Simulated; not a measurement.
## linear As chain: one bond drawn out

Wanted: the passage from contact to tunnelling in a linear As chain.

Method: DFT PBE, plane waves, PAW; relaxation of a chain's period, in the first sound run; inputs show where later runs differ.

### 1. Starting point

The cell holds 1 atom: 1 As. Cell: a = 7.500 Å, b = 7.500 Å, c = 2.213 Å, α = 90.0°, β = 90.0°, γ = 90.0°. Vacuum lies along a and b. The structure's axis is c.

### 2. Relaxing the period

Band widths follow the bond lengths, so the chain is relaxed first. The atoms and the third cell vector are free; the box across stays fixed as vacuum. Moments are seeded so that a magnetic state can form if it lies lower. A Fermi-Dirac smearing is set since the result may be a metal. The pressure printed is a third of the stress's trace over the whole box, vacuum included; only the stress along the axis is relaxed.

Input file input.yaml:

```yaml
crystal:
  lattice:
    - [7.5, 0.0, 0.0]
    - [0.0, 7.5, 0.0]
    - [0.0, 0.0, 2.2134]
  atoms:
    - { symbol: As, position: [0.5, 0.5, 0.0], spin: 0.3 }
magnetization:
  spin_polarized: true
kpoints:
  mp_grid: { grid: [1, 1, 37] }
scf:
  occupations: { method: fermi_dirac, width: 0.05 }
hamiltonian:
  xc: pbe
relax:
  cell: { fix: [a, b, alpha, beta, gamma] }
  max_steps: 60
```

Launch:

```console
> dft run input.yaml --threads 4 --pin off --max-ram 8192MiB --backend cpu --events-out ev --progress --plain --runs-dir out
```

Numbers of over 12 decimals in the logs are rounded to 6 here.

The program printed:

```text
Engine: dft, x86_64-unknown-linux-gnu
Pseudopotentials: kind: paw
Pseudopotential: As, paw, valence charge 15, recommended cutoff 420 eV (normal), As.paw
Functional definition: PBE
  parameter kappa = 0.804
  parameter beta = 0.066725
  exchange = pbe_x(kappa = kappa, mu = beta*pi^2/3)
  correlation = pbe_c(beta = beta)
Crystal: 1 atoms, lattice volume = 124.504 Å³
Basis set: ecut = 420 eV, 2463 PW (Γ), exchange–correlation on 108×108×30 points (8 copies of the dense FFT grid, shifted against one another)
Bands: 12, of which v1, the nominal top of the filled ones, is band 8 counted from 1 (7 counted from 0)
Symmetry: 16 space group operations
Space group: P4/mmm (ITA 123), of the structure as read, at distance tolerance 5.0e-5 Å
Magnetic group: BNS 123.339 (UNI 999), of the structure as read, at distance tolerance 5.0e-5 Å
k-points: 19 of 37
Non-local potential: As, projectors of the file, l = 0: 2, l = 1: 2, l = 2: 3, l = 3: 1
PAW form: soft (Blöchl's): semilocal exchange-correlation on the pseudo side does not see the compensation charge
PAW one-centre angular grid: As, 590 points (default); XC on 64 Gauss nodes
Initial density: superposition of atomic densities (neutral atoms: chi_scale 0, normalization atom)
Starting moments: Σ|m| = 0.3 μB on 1 of 1 site
Initial wavefunctions: pseudopotential atomic-orbital guess
Functional: x = pbe(κ = 0.804, μ = 0.219515), c = pbe(β = 0.066725)
iter 1 solved again at ethr=7.43e-4 eV; its pass at ethr=3.10e-3 eV (dr2=1.11e-1 eV) is discarded
SCF iter   1: F=—  HF=-4854.969137 eV  |F-HF|=—  |Δ(HF+E_count)|=         —  Δρ=1.06e-2 (↑1.06e-2 ↓1.04e-2)  dr2=1.14e-1  dr2_m=1.11e-1  M=0.046 μB ∫|m|=0.046 μB  β_m=0.30  ethr=7.43e-4  ⟨swp⟩=1.0  Hψ=3524  notcnv=0
preconditioner: auto → LDOS  [metal: Δε(μ)=0.100 eV  Ē_g=10.072 eV  σ=0.050 eV  W_gap=0.43  n_scr=20 (ndim 8)  ℏωp=6.8 eV  f_vac=0.683  D(μ)=0.82/eV (n_scr^D=4)]
spin=Collinear: LDOS preconditioning applied to the charge; magnetization (m = ρ↑ − ρ↓) channel mixes plain (no charge-response kernel on spin).
SCF iter   2: F=—  HF=-4854.951685 eV  |F-HF|=—  |Δ(HF+E_count)|=   1.75e-2  Δρ=7.44e-3 (↑7.44e-3 ↓7.27e-3)  dr2=5.41e-2  dr2_m=5.49e-2  M=0.039 μB ∫|m|=0.039 μB  β_m=0.30  ethr=7.43e-4  ⟨swp⟩=2.0  Hψ=590  notcnv=0
SCF iter   3: F=—  HF=-4854.935382 eV  |F-HF|=—  |Δ(HF+E_count)|=   1.63e-2  Δρ=4.94e-3 (↑4.94e-3 ↓4.93e-3)  dr2=2.12e-3  dr2_m=2.72e-2  M=0.033 μB ∫|m|=0.033 μB  β_m=0.30  ethr=3.61e-4  ⟨swp⟩=2.7  Hψ=766  notcnv=0
SCF iter   4: F=—  HF=-4854.938156 eV  |F-HF|=—  |Δ(HF+E_count)|=   2.77e-3  Δρ=3.50e-3 (↑3.42e-3 ↓3.50e-3)  dr2=9.09e-4  dr2_m=1.35e-2  M=0.028 μB ∫|m|=0.028 μB  β_m=0.30  ethr=1.41e-5  ⟨swp⟩=2.4  Hψ=714  notcnv=0
SCF iter   5: F=—  HF=-4854.939344 eV  |F-HF|=—  |Δ(HF+E_count)|=   1.19e-3  Δρ=2.48e-3 (↑2.38e-3 ↓2.48e-3)  dr2=3.63e-5  dr2_m=6.72e-3  M=0.024 μB ∫|m|=0.024 μB  β_m=0.30  ethr=6.06e-6  ⟨swp⟩=2.1  Hψ=694  notcnv=0
SCF iter   6: F=—  HF=-4854.939867 eV  |F-HF|=—  |Δ(HF+E_count)|=   5.23e-4  Δρ=1.71e-3 (↑1.71e-3 ↓1.71e-3)  dr2=3.70e-6  dr2_m=3.35e-3  M=0.020 μB ∫|m|=0.020 μB  β_m=0.30  ethr=2.42e-7  ⟨swp⟩=2.0  Hψ=744  notcnv=0
SCF iter   7: F=—  HF=-4854.940149 eV  |F-HF|=—  |Δ(HF+E_count)|=   2.82e-4  Δρ=1.21e-3 (↑1.21e-3 ↓1.21e-3)  dr2=5.31e-7  dr2_m=1.67e-3  M=0.017 μB ∫|m|=0.017 μB  β_m=0.30  ethr=2.47e-8  ⟨swp⟩=2.5  Hψ=749  notcnv=0
Mixer restart at iter 7: flushing history
spin-set hold released at iteration 7 (site moments contracting): the magnetisation degrees of freedom join the quasi-Newton model from the next iteration; the mixer history was flushed
SCF iter   8: F=—  HF=-4854.940299 eV  |F-HF|=—  |Δ(HF+E_count)|=   1.51e-4  Δρ=8.59e-4 (↑8.59e-4 ↓8.57e-4)  dr2=3.33e-7  dr2_m=8.40e-4  M=0.014 μB ∫|m|=0.015 μB  β_m=0.65  ethr=3.54e-9  ⟨swp⟩=2.0  Hψ=651  notcnv=0
SCF iter   9: F=—  HF=-4854.940499 eV  |F-HF|=—  |Δ(HF+E_count)|=   2.00e-4  Δρ=6.27e-5 (↑5.97e-5 ↓6.27e-5)  dr2=2.42e-8  dr2_m=4.26e-6  M=0.006 μB ∫|m|=0.006 μB  β_m=0.82  ethr=2.22e-9  ⟨swp⟩=3.0  Hψ=860  notcnv=0
SCF iter  10: F=—  HF=-4854.940520 eV  |F-HF|=—  |Δ(HF+E_count)|=   2.13e-5  Δρ=3.47e-5 (↑3.44e-5 ↓3.47e-5)  dr2=1.78e-8  dr2_m=1.36e-6  M=0.003 μB ∫|m|=0.003 μB  β_m=0.91  ethr=1.62e-10  ⟨swp⟩=5.0  Hψ=1552  notcnv=0
SCF iter  11: F=—  HF=-4854.940526 eV  |F-HF|=—  |Δ(HF+E_count)|=   5.23e-6  Δρ=9.39e-6 (↑8.78e-6 ↓9.39e-6)  dr2=5.29e-8  dr2_m=8.06e-8  M=0.001 μB ∫|m|=0.001 μB  β_m=0.77  ethr=1.19e-10  ⟨swp⟩=5.0  Hψ=1551  notcnv=0
SCF iter  12: F=—  HF=-4854.940526 eV  |F-HF|=—  |Δ(HF+E_count)|=   9.73e-8  Δρ=2.12e-6 (↑2.12e-6 ↓2.07e-6)  dr2=1.30e-10  dr2_m=4.97e-9  M=0.000 μB ∫|m|=0.000 μB  β_m=0.88  ethr=1.19e-10  ⟨swp⟩=4.2  Hψ=1379  notcnv=0
SCF iter  13: F=-4854.940526 eV  HF=-4854.940526 eV  |F-HF|=2.00e-11  |Δ(HF+E_count)|=   2.17e-8  Δρ=1.11e-7 (↑1.11e-7 ↓8.56e-8)  dr2=1.86e-11  dr2_m=8.23e-12  M=0.000 μB ∫|m|=0.000 μB  ethr=1.00e-12  ⟨swp⟩=3.8  Hψ=1235  notcnv=0
WARN: the starting moments were not kept: the SCF closed with an absolute magnetisation of 6.2e-6 μB, where they sum to 0.3 μB in size (1 site). That is at most 0.1 of that sum. Measured as dr2_m measures the in/out step, that magnetisation stands 5.0e-12 eV from none, at or under the dr2_threshold of 1.0e-7 eV: it is no larger than a step whose dr2_m would equal this threshold. The system may hold no moment; this SC [...]
SCF 1 converged in 13 iterations: F = -4854.940526 eV  dr2 = 1.86e-11
  greatest PAW one-centre occupation: 0.999 electrons in one spin orbital (limit 2), on the As atom at site 0 (counted from 0), in its partial waves of l = 2
relax step   1: F+E_penalty+E_count = -4854.94052579 eV  Δ(F+E_penalty+E_count) = +0.000e0 eV  max|allowed force component| = 0.000e0 eV/Å  Δτ_max = 0.0000 Å  P = +1.864 GPa  Ω = 124.504 Å³  fix = [a, b, alpha, beta, gamma]  reactions: a +0.123, b +0.123 GPa  (13 SCF iters, dr2 threshold 1.00e-7 eV, accepted)
Crystal: 1 atoms, lattice volume = 129.281 Å³
Basis set: ecut = 420 eV, 2527 PW (Γ), exchange–correlation on 108×108×30 points (8 copies of the dense FFT grid, shifted against one another)
Initial density: handed on by an earlier stage of this run
Starting moments: Σ|m| = 0.3 μB on 1 of 1 site; this step starts from the density that it was given
Initial wavefunctions: those handed on with the density
iter 1 solved again at ethr=5.95e-5 eV; its pass at ethr=3.10e-3 eV (dr2=8.92e-3 eV) is discarded
[...]
iter 7 did not close the SCF: its close was put off for a magnetic moment that had not settled (scf_convergence_deferred on its scf_iter line)
SCF iter   7: F=-4855.031716 eV  HF=-4855.031716 eV  |F-HF|=2.73e-11  |Δ(HF+E_count)|=  5.22e-10  Δρ=1.19e-7 (↑1.14e-7 ↓1.19e-7)  dr2=1.56e-12  dr2_m=1.58e-11  M=-0.000 μB ∫|m|=0.000 μB  β_m=0.96  ethr=1.00e-12  ⟨swp⟩=1.0  Hψ=1239  notcnv=0
SCF iter   8: F=-4855.031716 eV  HF=-4855.031716 eV  |F-HF|=1.82e-12  |Δ(HF+E_count)|=  6.09e-11  Δρ=8.94e-9 (↑8.94e-9 ↓6.37e-9)  dr2=3.32e-14  dr2_m=6.27e-14  M=-0.000 μB ∫|m|=0.000 μB  ethr=1.00e-12  ⟨swp⟩=1.0  Hψ=1116  notcnv=0
the starting moments were not kept: the SCF closed with an absolute magnetisation of 6.7e-7 μB, where they sum to 0.3 μB in size (1 site). That is at most 0.1 of that sum. Measured as dr2_m measures the in/out step, that magnetisation stands 6.3e-14 eV from none, at or under the dr2_threshold of 1.0e-7 eV: it is no larger than a step whose dr2_m would equal this threshold.
SCF 3 converged in 8 iterations: F = -4855.031716 eV  dr2 = 3.32e-14
relax step   3: F+E_penalty+E_count = -4855.03171625 eV  Δ(F+E_penalty+E_count) = -3.221e-3 eV  max|allowed force component| = 0.000e0 eV/Å  Δτ_max = 0.0000 Å  P = +0.187 GPa  Ω = 130.197 Å³  energy of the carried Pulay correction = -1.198e-4 eV  fix = [a, b, alpha, beta, gamma]  reactions: a +0.127, b +0.127 GPa  (8 SCF iters, dr2 threshold 1.00e-7 eV, accepted)
[...]
relax step   4: F+E_penalty+E_count = -4855.03232557 eV  Δ(F+E_penalty+E_count) = -6.093e-4 eV  max|allowed force component| = 0.000e0 eV/Å  Δτ_max = 0.0000 Å  P = +0.114 GPa  Ω = 130.710 Å³  energy of the carried Pulay correction = -1.303e-4 eV  fix = [a, b, alpha, beta, gamma]  reactions: a +0.127, b +0.127 GPa  (7 SCF iters, dr2 threshold 1.00e-7 eV, accepted)
[...]
relax step   5: F+E_penalty+E_count = -4855.03238193 eV  Δ(F+E_penalty+E_count) = -5.636e-5 eV  max|allowed force component| = 0.000e0 eV/Å  Δτ_max = 0.0000 Å  P = +0.090 GPa  Ω = 130.897 Å³  energy of the carried Pulay correction = -1.341e-4 eV  fix = [a, b, alpha, beta, gamma]  reactions: a +0.127, b +0.127 GPa  (7 SCF iters, dr2 threshold 1.88e-8 eV, accepted)
Basis set: ecut = 420 eV, 2527 PW (Γ), exchange–correlation on 108×108×32 points (8 copies of the dense FFT grid, shifted against one another)
Initial wavefunctions: pseudopotential atomic-orbital guess (no wavefunctions were taken with the density)
iter 1 solved again at ethr=4.60e-7 eV; its pass at ethr=3.10e-3 eV (dr2=6.90e-5 eV) is discarded
SCF iter   1: F=—  HF=-4855.032550 eV  |F-HF|=—  |Δ(HF+E_count)|=         —  Δρ=1.33e-5 (↑1.33e-5 ↓1.33e-5)  dr2=9.17e-8  dr2_m=8.08e-13  M=-0.000 μB ∫|m|=0.000 μB  β_m=0.30  ethr=4.60e-7  ⟨swp⟩=2.8  Hψ=3872  notcnv=0
eigensolver tolerance schedule: the retry pair's looser diagonalisation over-reported the residual by 751.71 of it (diagonalisation noise at 0.13 of the residual, at the tolerance the schedule requests for it); recorded, not acted on — ethr = c·dr2/N_el stays at c = 1.0e-1
preconditioner: auto → Resta (q_TF=auto, 1.901 Å⁻¹)  ε∞=1.4  [insulator: Δε(μ)=0.390 eV  Ē_g=10.931 eV  σ=0.050 eV  W_gap=0.74  n_scr=20 (ndim 8)  ℏωp=7.3 eV  f_vac=0.697  D(μ)=1.22/eV (n_scr^D=8)  ε∞_Penn≈1.4  vacuum switching on, ρ_ref=8.7e-3 e/Å³]
spin=Collinear: Resta preconditioning applied to the charge; magnetization (m = ρ↑ − ρ↓) channel mixes plain (no charge-response kernel on spin).
SCF iter   2: F=—  HF=-4855.032567 eV  |F-HF|=—  |Δ(HF+E_count)|=   1.69e-5  Δρ=9.59e-6 (↑9.58e-6 ↓9.59e-6)  dr2=5.92e-8  dr2_m=6.09e-13  M=-0.000 μB ∫|m|=0.000 μB  β_m=0.49  ethr=6.11e-10  ⟨swp⟩=2.3  Hψ=762  notcnv=0
SCF iter   3: F=—  HF=-4855.032581 eV  |F-HF|=—  |Δ(HF+E_count)|=   1.41e-5  Δρ=2.74e-6 (↑2.73e-6 ↓2.74e-6)  dr2=6.30e-9  dr2_m=2.36e-13  M=-0.000 μB ∫|m|=0.000 μB  β_m=0.54  ethr=3.94e-10  ⟨swp⟩=2.0  Hψ=746  notcnv=0
SCF iter   4: F=—  HF=-4855.032582 eV  |F-HF|=—  |Δ(HF+E_count)|=   4.62e-7  Δρ=5.68e-7 (↑5.63e-7 ↓5.68e-7)  dr2=4.25e-10  dr2_m=9.91e-14  M=-0.000 μB ∫|m|=0.000 μB  β_m=0.65  ethr=4.20e-11  ⟨swp⟩=2.0  Hψ=560  notcnv=0
SCF iter   5: F=-4855.032582 eV  HF=-4855.032582 eV  |F-HF|=1.11e-10  |Δ(HF+E_count)|=   5.00e-7  Δρ=4.28e-8 (↑3.95e-8 ↓4.28e-8)  dr2=3.99e-12  dr2_m=3.27e-14  M=-0.000 μB ∫|m|=0.000 μB  ethr=1.00e-12  ⟨swp⟩=4.2  Hψ=2022  notcnv=0
the starting moments were not kept: the SCF closed with an absolute magnetisation of 5.3e-7 μB, where they sum to 0.3 μB in size (1 site). That is at most 0.1 of that sum. Measured as dr2_m measures the in/out step, that magnetisation stands 4.0e-14 eV from none, at or under the dr2_threshold of 1.0e-11 eV: it is no larger than a step whose dr2_m would equal this threshold.
SCF 6 converged in 5 iterations: F = -4855.032582 eV  dr2 = 3.99e-12
relax step   6: F+E_penalty+E_count = -4855.03258230 eV  Δ(F+E_penalty+E_count) = -2.004e-4 eV  max|allowed force component| = 0.000e0 eV/Å  Δτ_max = 0.0000 Å  P = +0.093 GPa  Ω = 130.897 Å³  fix = [a, b, alpha, beta, gamma]  reactions: a +0.128, b +0.128 GPa  stress off target by 2.24e-2 GPa on what of the cell is left free  SCF on the basis re-selected at this cell (its energy is not comparable with the rows above)  (5 SCF iters)
basis re-selected at this cell: Δ(F+E_penalty+E_count) = -2.004e-4 eV, ΔP = +0.002 GPa vs the last step (what re-selecting the basis moved, of the pressure what is left beyond the Pulay correction that the steps carried, after the strain that the cell walked since its last selection, with what the two solves' SCF thresholds leave and, on support functions, any second-order correction that the steps lacked; it is no measure of the basis error at this ecutwfc). The dense FFT grid was sized anew with the basis: this SCF ran on 54×54×16 points, the steps before it on 54×54×15, so part of this shift can come from that change (see relax.cell in the input reference). [rest of the remark cut]
SCF converged after 5 iterations
Magnetization: -0.0000 μB (7.5000 up, 7.5000 down)
Absolute magnetization: 0.0000 μB (∫|ρ↑−ρ↓|, with the PAW one-centre terms)
Spin contamination: 0.0000 ħ² per cell (⟨S²⟩ above its minimum at these occupations)
Per-site moments (μB) at R_I (Å): [(-2.234781462419541e-7, 0.959913)]
Free energy (F): -4855.032582 eV
Harris-Foulkes:  -4855.032582 eV  (|F-HF|=1.11e-10)
Internal energy: -4855.023358 eV  (E = F + TS)
E sigma→0 (E₀):  -4855.027970 eV
Entropy (-TS):   -0.009224 eV (-9.224 meV/atom)
Fermi energy:    -2.631539 eV
--- Per-component energies (eV) ---
  E_band       = -421.612843
  E_kinetic    = 101.106998
  E_local      = -4024.838926  (includes V_loc(G=0)·N_el)
  E_nonlocal   = -670.856736
  E_hartree    = 2008.464389
  E_xc         = -77.806159
  E_vxc        = -77.182128  (∫ρ·V_xc dr)
  E_paw        = -1834.435654  (= ΣΔE_a)
  E_vpaw       = 233.229109  (= ΣTr[D̂ρ^β])
  E_aug_tail   = 0.000009  (compensation charges beyond the density's cutoff)
  E_ewald      = -356.657278
  E_smearing   = -0.009224  (= −TS)
  E_closure    = 0.000000  (closes the sum)
  Σ components = -4855.032582   (vs F -4855.032582, Δ=0.00e0)
--- Forces (eV/Å), atoms counted from 1 ---
  atom   1  As     0.00000000    -0.00000000     0.00000000
  max |Σ_I F_I| component: 2.05e-29 eV/Å
--- Stress (GPa, compression-positive) ---
        0.127698       0.000000       0.000000
        0.000000       0.127698       0.000000
        0.000000       0.000000       0.022364
  P = ⅓ Tr σ = 0.0926 GPa (0.926 kbar)
--- Relaxed structure (5 steps of the walk, 5 accepted, 1 SCFs on fresh bases) ---
  F+E_penalty+E_count = -4855.03258230 eV   max|allowed force component| = 0.000e0 eV/Å   (the final SCF, on the basis selected at the relaxed cell)
  cell:  # Å, volume = 130.8972 Å³
    - [7.5, 0.0, 0.0]
    - [0.0, 7.5, 0.0]
    - [0.0, 0.0, 2.327062]
  atoms:
    - { symbol: As, position: [0.5, 0.5, 0.0] }
```

Elapsed: 2.5 s, on 4 threads of AMD EPYC 9R45, shared host; peak memory 0.45 GiB.

Step by step:

| step | energy less that of the first step (eV) | largest force component (eV/Å) | pressure (GPa) | volume (Å³) |
| --- | --- | --- | --- | --- |
| 1 | 0.0000 | 0.0000 | 1.86 | 124.50 |
| 2 | -0.0880 | 0.0000 | 0.37 | 129.28 |
| 3 | -0.0912 | 0.0000 | 0.19 | 130.20 |
| 4 | -0.0918 | 0.0000 | 0.11 | 130.71 |
| 5 | -0.0919 | 0.0000 | 0.09 | 130.90 |
| 6* | -0.0921 | 0.0000 | 0.09 | 130.90 |

Relaxation steps marked * repeat the geometry before them on a plane-wave basis chosen anew for their cell, so energy and pressure can jump there.

| cell as run | before | after | change |
| --- | --- | --- | --- |
| c (Å) | 2.213 | 2.327 | +5.1 % |

The relaxed structure:

```xyz
1
Lattice="7.5000 0.0000 0.0000 0.0000 7.5000 0.0000 0.0000 0.0000 2.3271" Properties=species:S:1:pos:R:3
As    3.7500    3.7500    0.0000
```

Numbers from this step:

```yaml
energy_at_zero_smearing: -4855.0280 eV
cell_length_along_the_wire: 2.327 Å
```

The cell's length comes to 2.327 Å with no moment.

### 3. The wire at its relaxed period

This step: DFT PBE, plane waves, PAW; channels and complex bands of a perfect chain.

At the relaxed period the Bloch states of the perfect chain are found at each energy: those that move forward count the open channels, and those that decay describe how a disturbance dies away inside the wire itself. An energy step of 0.035 eV is under the 0.039 eV that the program asks for its thermal average at 300 K.

Input file input.yaml:

```yaml
crystal:
  lattice:
    - [7.5, 0.0, 0.0]
    - [0.0, 7.5, 0.0]
    - [0.0, 0.0, 2.3270618946]
  atoms:
    - { symbol: As, position: [0.5, 0.5, 0.0] }
kpoints:
  mp_grid: { grid: [1, 1, 35] }
scf:
  occupations: { method: fermi_dirac, width: 0.05 }
hamiltonian:
  xc: pbe
output:
  transmission:
    e_range: [-2, 2]
    de: 0.035
    kmesh: [1, 1]
    reduced_basis: true
    leads: [[0, 0]]
```

The program printed:

```text
[...]
Crystal: 1 atoms, lattice volume = 130.897 Å³
Basis set: ecut = 420 eV, 2527 PW (Γ)
Bands: 12, of which v1, the nominal top of the filled ones, is band 8 counted from 1 (7 counted from 0)
Symmetry: 16 space group operations
[...]
k-points: 18 of 35
[...]
SCF iter   1: F=—  HF=-4855.039492 eV  |F-HF|=—  |Δ(HF+E_count)|=         —  Δρ=1.01e-3  dr2=3.16e-3  ethr=1.77e-3  ⟨swp⟩=5.9  Hψ=1264  notcnv=0
[...]
SCF iter   6: F=-4855.039789 eV  HF=-4855.039789 eV  |F-HF|=3.47e-9  |Δ(HF+E_count)|=   2.39e-7  Δρ=1.89e-6  dr2=4.49e-9  ethr=6.67e-10  ⟨swp⟩=5.1  Hψ=859  notcnv=0
SCF 1 converged in 6 iterations: F = -4855.039789 eV  dr2 = 4.49e-9
[...]
transmission: 3 of 18 steps passed
transmission: 6 of 18 steps passed
[...]
transmission: 18 of 18 steps passed
SCF converged after 6 iterations
Free energy (F): -4855.039789 eV
[...]
Internal energy: -4855.032169 eV  (E = F + TS)
E sigma→0 (E₀):  -4855.035979 eV
Entropy (-TS):   -0.007620 eV (-7.620 meV/atom)
Fermi energy:    -2.713511 eV
[...]
--- Band table (eV; the first three rows and the last of 18) ---
  k-point 0: bands = [... 4 lower, -38.1393, -15.2223, -4.9140, -4.9140, 0.9433, 2.6330, 3.8263, 4.2441]
  k-point 1: bands = [... 4 lower, -38.1403, -15.2003, -4.8915, -4.8915, 0.9653, 2.6556, 3.8486, 4.2666]
  k-point 2: bands = [... 4 lower, -38.1434, -15.1344, -4.8239, -4.8239, 1.0311, 2.7231, 3.9156, 4.3340]
  k-point 17: bands = [... 4 lower, -38.0749, -8.9221, -7.6764, 0.0459, 0.0459, 4.9843, 4.9843, 7.4536]
--- Transmission ---
  basis      : 497 plane waves across, 3 finite elements along
  points     : 1, standing for a mesh of 1 x 1
  filling    : by the input's occupations and mesh, since the crystals that have channels conduct as metals do. If one of these is a semiconductor, that mesh has misplaced its level
  energies   : 115 from -2.000000 to 1.990000 eV about the Fermi level, 0.035000 eV apart; the leads are filled to 0.000000 eV, and channels, transmission and decay are at -0.005000 eV
  crystal 0  : As1, at the sites [0, 0], period 2.3271 Å: whole cells are its period
    offset         : up to 0.0000 Å between an atom of the period and one for which it stands
    filled         : 23.8 meV under the level at which it is neutral
    channels       : 3.000000e0 a spin
    conductance    : 4.1323e14 S/m² at 300 K; may be off by some 0.0 % by where its bands' edges are placed, 0.0 % from the distance to neutral
```

It took 2.3 s on 4 threads; peak memory 0.48 GiB.

This step gave:

```
energy at zero smearing                                  : -4855.0360 eV
channels at the energy nearest the Fermi level, one spin : 3
conductance of the lead as this run defines it           : 3.000 G₀
band gap                                                 : 0 eV
```

The open channels of the lead, one spin stays at 3 for energy from -2 to 1.99 eV.

The slowest values at each energy, most degenerate partners merged, listed up to 1.5 1/Å. The Im kz of the slowest decaying states by energy, zero at the Fermi level:

| energy (eV) | decay 1 (Å⁻¹) | decay 2 (Å⁻¹) | decay 3 (Å⁻¹) | decay 4 (Å⁻¹) |
| --- | --- | --- | --- | --- |
| -2.0000 | 1.23 | 1.39 | - | - |
| -1.7550 | 1.20 | 1.37 | 1.49 | - |
| -1.5100 | 1.17 | 1.35 | 1.46 | 1.48 |
| -1.2650 | 1.15 | 1.32 | 1.44 | 1.46 |
| -0.9850 | 1.11 | 1.29 | 1.42 | 1.44 |
| -0.7400 | 1.08 | 1.27 | 1.39 | 1.42 |
| -0.4950 | 1.05 | 1.24 | 1.37 | 1.39 |
| -0.2500 | 1.02 | 1.22 | 1.34 | 1.37 |
| -0.0050 | 0.988 | 1.19 | 1.32 | 1.35 |
| 0.2400 | 0.955 | 1.16 | 1.30 | 1.32 |
| 0.4850 | 0.920 | 1.13 | 1.27 | 1.30 |
| 0.7650 | 0.879 | 1.10 | 1.24 | 1.27 |
| 1.0100 | 0.841 | 1.07 | 1.21 | 1.25 |
| 1.2550 | 0.801 | 1.04 | 1.19 | 1.22 |
| 1.5000 | 0.759 | 1.01 | 1.16 | 1.19 |
| 1.7450 | 0.715 | 0.976 | 1.13 | 1.17 |

By hand: the program gives 4.1323 × 10^14 S/m² over the cell's cross-section of 56.25 Å² = 5.625 × 10^-19 m², so one cell conducts 2.324 × 10^-4 S. Divided by G0 = 2e²/h = 7.748 × 10^-5 S this is 3.00 G0, a resistance of 4.30 kΩ.

At the computed energy nearest the Fermi level there are 3 channels a spin, and the thermal average gives 3.00 G₀.

[end of part 1 of 4]

[Logs are printed without paths, hosts, clocks, repeated set-up lines and the standing remarks that a program may print on its own settings, such as how far it seeks lower states.]

[Hosts, paths, dates, database ids (printed as entryN), source tags and the programs' standing remarks are cut or masked in the printed files.]
